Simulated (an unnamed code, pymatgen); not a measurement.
**Indexing a powder pattern**

A single-phase powder gives the lines below with neutrons of λ = 1.594 Å. It contains Ag, Se, Ge and Zn. Its calculated density is 5.94 g/cm³.

Calculated pattern (pymatgen): kinematic powder neutron diffraction, constant wavelength, bound coherent scattering lengths of natural elements, Lorentz factor 1/(sin² θ cos θ), nuclear scattering alone, isotropic B of 0.39 Å² (Ag), 0.56 Å² (Se), 0.37 Å² (Ge) and 0.55 Å² (Zn). Listed are lines of intensity 2 or more between 5° and 55°.

| 2θ (°) | I |
| --- | --- |
| 17.024 | 9.4 |
| 18.622 | 2.6 |
| 24.166 | 3.6 |
| 28.570 | 18.2 |
| 30.682 | 79.2 |
| 33.445 | 22.9 |
| 34.440 | 37.5 |
| 37.759 | 18.9 |
| 38.657 | 7.7 |
| 45.336 | 2.6 |
| 48.766 | 100.0 |
| 49.500 | 3.0 |
| 51.941 | 28.9 |
| 52.726 | 14.8 |
| 53.338 | 35.3 |

Q: What are the crystal system, the lattice parameters and the possible space groups?

A cell with tetragonal axes accounts for every line: 1/d² = (h² + k²)/a² + l²/c². Least squares over the listed lines gives 1/a² = 0.017246 and 1/c² = 0.023962 Å⁻².

| 2θ (°) | 1/d² obs | hkl | 1/d² calc |
| --- | --- | --- | --- |
| 17.024 | 0.03449 | 110 | 0.03449 |
| 18.622 | 0.04121 | 101 | 0.04121 |
| 24.166 | 0.06898 | 200 | 0.06898 |
| 28.570 | 0.09585 | 002 | 0.09585 |
| 30.682 | 0.11019 | 211 | 0.11019 |
| 33.445 | 0.13034 | 112 | 0.13034 |
| 34.440 | 0.13797 | 220 | 0.13797 |
| 37.759 | 0.16483 | 202 | 0.16483 |
| 38.657 | 0.17246 | 310 | 0.17246 |
| 45.336 | 0.23382 | 222 | 0.23382 |
| 48.766 | 0.26831 | 312 | 0.26831 |
| 49.500 | 0.27593 | 400 | 0.27594 |
| 51.941 | 0.30189 | 213 | 0.30189 |
| 52.726 | 0.31043 | 330 | 0.31043 |
| 53.338 | 0.31715 | 411 | 0.31715 |

Cell: a = 7.6147 Å, c = 6.4601 Å; volume 374.6 Å³.

All indices obey h+k+l=2n, so the lattice is body-centred (I). The space group sets no further condition on zones or rows. Absences alone leave I4, I-4, I4/m, I422, I4mm, I-4m2, I-42m and I4/mmm; intensities must choose among them.

The cell's mass is ρV/1.6605 = 1339 u, which 2 × ZnAg2GeSe4 (669.63 u each) matches.

Structure used (ZnAg₂GeSe₄, I-42m (no. 121)):

```csv
site,atom,x,y,z
4d,Ag,1/2,0,1/4
8i,Se,0.8276,0.1724,0.7377
2b,Ge,0,0,1/2
2a,Zn,0,0,0
```

A made-up structure: cell and coordinates come from a PBE relaxation of a made-up starting structure.

Measured cost of the runs behind these results (ZnAg2GeSe4), all on 4 threads of AMD EPYC 9R45 (Zen 5), shared host:

| program | run | level | atoms | k-mesh | cutoff | wall time |
| --- | --- | --- | --- | --- | --- | --- |
| pymatgen | neutron powder pattern | – | – | – | – | 0.86 s |
| unnamed code | cell relaxation | PBE | 8 | 6×6×6 | 420 eV | 38 s |

[Logs are printed without paths, hosts, clocks, repeated set-up lines and the standing remarks that a program may print on its own settings, such as how far it seeks lower states.]

[A formula made up here can match a known compound.]
